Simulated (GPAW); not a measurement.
# MoGe2N4 monolayer in an electric field, part 2 of 3

How does MoGe2N4 monolayer screen a perpendicular field?

GPAW 26.7.0; GPAW, PAW setups; layer in a repeated cell with vacuum, relaxation of atoms and in-plane cell (the session's first sound run).

So far, dipole along the normal (e·Å): step 2 (relaxation) 0.00120; step 3 (the slab's potential) 0.00123; step 4 (field on) -0.0718.

## (5) In a field

Level of this step: GPAW, PAW setups; slab in vacuum (GPAW).

Input file run.py:

```python
import json
import numpy as np
from ase import Atoms
from gpaw import GPAW, PW
from gpaw.external import ConstantElectricField

slab = Atoms(
    ['N', 'Ge', 'N', 'Mo', 'N', 'Ge', 'N'],
    positions=[
        [0.00000, -0.00000, 7.00000],
        [0.00000, 1.72179, 7.67306],
        [0.00000, 1.72179, 9.56434],
        [-0.00000, -0.00000, 10.78700],
        [0.00000, 1.72179, 12.00965],
        [0.00000, 1.72179, 13.90093],
        [0.00000, -0.00000, 14.57400]],
    cell=[[2.98222, 0.0, 0.0], [-1.49111, 2.58268, 0.0], [0.0, 0.0, 21.574]],
    pbc=[True, True, False])

slab.calc = GPAW(mode=PW(500), xc='PBE', kpts={'size': (12, 12, 1), 'gamma': True},
                 occupations={'name': 'fermi-dirac', 'width': 0.05}, nbands='200%',
                 convergence={'density': 1e-05}, maxiter=200,
                 poissonsolver={'dipolelayer': 'xy'},
                 external=ConstantElectricField(-0.1, [0, 0, 1]),
                 symmetry={'tolerance': 1e-3}, txt='slab.txt')
result = {}
energy = slab.get_potential_energy()
fermi = slab.calc.get_fermi_level()
v = slab.calc.get_electrostatic_potential().mean((0, 1)) - fermi
n = slab.calc.get_pseudo_density().mean((0, 1))
L = slab.cell[2, 2]
z = np.arange(len(v)) * L / len(v)
low, high = slab.positions[:, 2].min(), slab.positions[:, 2].max()
below, above = np.interp([low - 4.8, high + 4.8], z, v)
slopes = [np.interp(x, z, np.gradient(v, z)) for x in (low - 4.8, high + 4.8)]
eps = np.array([[slab.calc.get_eigenvalues(k, s) for k in range(len(slab.calc.get_ibz_k_points()))]
                for s in range(slab.calc.get_number_of_spins())]) - fermi
top, bottom = eps[eps < 0].max(), eps[eps > 0].min()
dipole = slab.get_dipole_moment()[2]
print(f'energy {energy:.4f} eV, Fermi level {fermi:.4f} eV, dipole {dipole:.5f} e A')
print(f'potential 4.8 A off the faces, from the Fermi level: lower {below:.4f} eV, upper {above:.4f} eV')
print(f'slope of the potential there: lower {slopes[0]:.5f}, upper {slopes[1]:.5f} eV/A')
print(f'nearest levels on the mesh: {top:.4f} and {bottom:.4f} eV')
print('magnetic moment', round(slab.get_magnetic_moment(), 3))
result.update(energy=energy, fermi=fermi, dipole=dipole, below=below, above=above, slopes=slopes, edges=[top, bottom],
              z=z.tolist(), v=v.tolist(), n=n.tolist(), positions=slab.positions.tolist(),
              forces=slab.get_forces(apply_constraint=False).tolist(), moments=slab.get_magnetic_moments().tolist())
json.dump(result, open('result.json', 'w'))
```

Command:

```
$ OMP_NUM_THREADS=1 OPENBLAS_NUM_THREADS=1 python run.py
```

The log of the run:

```text
energy -52.9898 eV, Fermi level 2.0151 eV, dipole -0.03591 e A
potential 4.8 A off the faces, from the Fermi level: lower 4.6853 eV, upper 5.5288 eV
slope of the potential there: lower -0.00050, upper 0.00051 eV/A
nearest levels on the mesh: -0.6983 and 0.6397 eV
magnetic moment 0.0
```

It took 3 min on 1 thread of Arm Neoverse V2, shared host; peak memory 0.55 GiB.

This step gave:

| Property | Result |
| --- | --- |
| dipole along the normal | -0.03591 e·Å |
| levels nearest the Fermi level on the mesh | -0.6983, 0.6397 eV from the Fermi level |
| potential below the slab, the applied field's own ramp left out | 4.685 eV from the Fermi level |
| potential above the slab, the applied field's own ramp left out | 5.529 eV from the Fermi level |

The electrostatic potential energy of an electron (without an applied field's), less the Fermi level, planar mean oscillates, so the rows of the table below give means over windows of 1.06 Å about each position, cut where the curve ends. Its maxima inside the range that stand out by 2 % of the span (Å: eV): 8.9: -0.230, 9.9: -8.66, 11.7: -8.50, 12.7: 0.124. Its minima: 7.6: -24.2, 9.6: -12.8, 10.8: -27.1, 11.9: -12.6, 14.0: -23.7.

The electrostatic potential energy of an electron (without an applied field's), less the Fermi level, planar mean by z; means over each step:

```
z (Å)  electrostatic potential energy of an electron (without an applied field's), less the Fermi level, planar mean (eV)
 0.53                                                                                                                4.76
 1.59                                                                                                                4.69
 2.65                                                                                                                4.68
 3.71                                                                                                                4.68
 4.77                                                                                                                4.65
 5.83                                                                                                                3.60
 6.89                                                                                                               -13.1
 7.95                                                                                                               -16.2
 9.01                                                                                                               -3.58
10.07                                                                                                               -13.3
11.13                                                                                                               -18.5
12.19                                                                                                               -6.74
13.25                                                                                                               -7.99
14.31                                                                                                               -19.6
15.37                                                                                                                1.63
16.43                                                                                                                5.41
17.49                                                                                                                5.52
18.55                                                                                                                5.53
19.61                                                                                                                5.53
20.67                                                                                                                5.53
```

Force by atom:

```
atom  x (eV/Å)  y (eV/Å)  z (eV/Å)   size
  N1     0.000     0.000    -0.054  0.054
 Ge2     0.000     0.000    -0.012  0.012
  N3    -0.001     0.001     0.007  0.007
 Mo4     0.000     0.000     0.001  0.001
  N5    -0.001     0.001     0.035  0.035
 Ge6     0.000     0.000    -0.089  0.089
  N7     0.000     0.000     0.112  0.112
```

The dipole is now -0.0359 e Å, against 0.0012 in the run without a field.

## (6) Field on

Edit run.py of step 5 so:

```diff
@@ -23,3 +23,3 @@
                  poissonsolver={'dipolelayer': 'xy'},
-                 external=ConstantElectricField(-0.1, [0, 0, 1]),
+                 external=ConstantElectricField(-0.05, [0, 0, 1]),
                  symmetry={'tolerance': 1e-3}, txt='slab.txt')
```

The log of the run:

```text
energy -52.9885 eV, Fermi level 2.0152 eV, dipole -0.01796 e A
potential 4.8 A off the faces, from the Fermi level: lower 4.8959 eV, upper 5.3177 eV
slope of the potential there: lower -0.00050, upper 0.00051 eV/A
nearest levels on the mesh: -0.6984 and 0.6398 eV
magnetic moment 0.0
```

Elapsed: 3.2 min, on 1 thread; peak memory 0.55 GiB.

The electrostatic potential energy of an electron (without an applied field's), less the Fermi level, planar mean oscillates, so the rows of the table below give means over windows of 1.06 Å about each position, cut where the curve ends. Its maxima inside the range that stand out by 2 % of the span (Å: eV): 8.9: -0.141, 9.9: -8.62, 11.7: -8.54, 12.7: 0.0360. Its minima: 7.6: -24.1, 9.6: -12.8, 10.8: -27.1, 11.9: -12.6, 14.0: -23.8.

Electrostatic potential energy of an electron (without an applied field's), less the Fermi level, planar mean against z; means over each step:

```
z (Å)  electrostatic potential energy of an electron (without an applied field's), less the Fermi level, planar mean (eV)
 0.53                                                                                                                4.93
 1.59                                                                                                                4.90
 2.65                                                                                                                4.90
 3.71                                                                                                                4.89
 4.77                                                                                                                4.86
 5.83                                                                                                                3.80
 6.89                                                                                                               -13.0
 7.95                                                                                                               -16.1
 9.01                                                                                                               -3.50
10.07                                                                                                               -13.3
11.13                                                                                                               -18.5
12.19                                                                                                               -6.81
13.25                                                                                                               -8.10
14.31                                                                                                               -19.8
15.37                                                                                                                1.43
16.43                                                                                                                5.20
17.49                                                                                                                5.31
18.55                                                                                                                5.32
19.61                                                                                                                5.32
20.67                                                                                                                5.32
```

## (7) Field on

Edit run.py of step 6 so:

```diff
@@ -23,3 +23,3 @@
                  poissonsolver={'dipolelayer': 'xy'},
-                 external=ConstantElectricField(-0.05, [0, 0, 1]),
+                 external=ConstantElectricField(0.05, [0, 0, 1]),
                  symmetry={'tolerance': 1e-3}, txt='slab.txt')
```

The log of the run:

```text
energy -52.9885 eV, Fermi level 2.0152 eV, dipole 0.01795 e A
potential 4.8 A off the faces, from the Fermi level: lower 5.3177 eV, upper 4.8960 eV
slope of the potential there: lower -0.00051, upper 0.00050 eV/A
nearest levels on the mesh: -0.6984 and 0.6398 eV
magnetic moment 0.0
```

Run time: 3.2 min. Hardware: 1 thread; peak memory 0.55 GiB.

## (8) In a field

Edit run.py of step 7 so:

```diff
@@ -23,3 +23,3 @@
                  poissonsolver={'dipolelayer': 'xy'},
-                 external=ConstantElectricField(0.05, [0, 0, 1]),
+                 external=ConstantElectricField(0.1, [0, 0, 1]),
                  symmetry={'tolerance': 1e-3}, txt='slab.txt')
```

The log of the run:

```text
energy -52.9898 eV, Fermi level 2.0151 eV, dipole 0.03590 e A
potential 4.8 A off the faces, from the Fermi level: lower 5.5287 eV, upper 4.6853 eV
slope of the potential there: lower -0.00051, upper 0.00050 eV/A
nearest levels on the mesh: -0.6983 and 0.6397 eV
magnetic moment 0.0
```

It took 3 min on 1 thread; peak memory 0.56 GiB.

The dipole is now 0.0359 e Å, against 0.0012 in the run without a field.

## (9) Field on

Edit run.py of step 8 so:

```diff
@@ -23,3 +23,3 @@
                  poissonsolver={'dipolelayer': 'xy'},
-                 external=ConstantElectricField(0.1, [0, 0, 1]),
+                 external=ConstantElectricField(0.2, [0, 0, 1]),
                  symmetry={'tolerance': 1e-3}, txt='slab.txt')
```

The log of the run:

```text
energy -52.9952 eV, Fermi level 2.0144 eV, dipole 0.07180 e A
potential 4.8 A off the faces, from the Fermi level: lower 5.9518 eV, upper 4.2650 eV
slope of the potential there: lower -0.00052, upper 0.00049 eV/A
nearest levels on the mesh: -0.6981 and 0.6395 eV
magnetic moment 0.0
```

It took 3 min on 1 thread; peak memory 0.55 GiB.

The electrostatic potential energy of an electron (without an applied field's), less the Fermi level, planar mean oscillates, so the rows of the table below give means over windows of 1.06 Å about each position, cut where the curve ends. Its maxima inside the range that stand out by 2 % of the span (Å: eV): 0.5: 5.95, 8.9: 0.302, 9.9: -8.42, 11.7: -8.74, 12.7: -0.407. Its minima: 7.6: -23.4, 9.6: -12.5, 10.8: -27.1, 11.9: -12.9, 14.0: -24.5.

The electrostatic potential energy of an electron (without an applied field's), less the Fermi level, planar mean by z; means over each step:

```
z (Å)  electrostatic potential energy of an electron (without an applied field's), less the Fermi level, planar mean (eV)
 0.53                                                                                                                5.80
 1.59                                                                                                                5.95
 2.65                                                                                                                5.95
 3.71                                                                                                                5.95
 4.77                                                                                                                5.91
 5.83                                                                                                                4.82
 6.89                                                                                                               -12.1
 7.95                                                                                                               -15.5
 9.01                                                                                                               -3.09
10.07                                                                                                               -13.1
11.13                                                                                                               -18.6
12.19                                                                                                               -7.13
13.25                                                                                                               -8.65
14.31                                                                                                               -20.5
15.37                                                                                                               0.453
16.43                                                                                                                4.16
17.49                                                                                                                4.26
18.55                                                                                                                4.26
19.61                                                                                                                4.27
20.67                                                                                                                4.27
```

The dipole is now 0.0718 e Å, against 0.0012 in the run without a field.

## (10) Field on

Edit run.py of step 9 so:

```diff
@@ -23,3 +23,3 @@
                  poissonsolver={'dipolelayer': 'xy'},
-                 external=ConstantElectricField(0.2, [0, 0, 1]),
+                 external=ConstantElectricField(0.3, [0, 0, 1]),
                  symmetry={'tolerance': 1e-3}, txt='slab.txt')
```

The log of the run:

```text
energy -53.0042 eV, Fermi level 2.0134 eV, dipole 0.10771 e A
potential 4.8 A off the faces, from the Fermi level: lower 6.3757 eV, upper 3.8453 eV
slope of the potential there: lower -0.00053, upper 0.00049 eV/A
nearest levels on the mesh: -0.6978 and 0.6393 eV
magnetic moment 0.0
```

Run time: 3 min. Hardware: 1 thread; peak memory 0.55 GiB.

(Part 2 of 3 ends here.)

[Logs are printed without paths, hosts, clocks, repeated set-up lines and the standing remarks that a program may print on its own settings, such as how far it seeks lower states.]

[Hosts, paths, dates, database ids (printed as entryN), source tags and the programs' standing remarks are cut or masked in the printed files.]
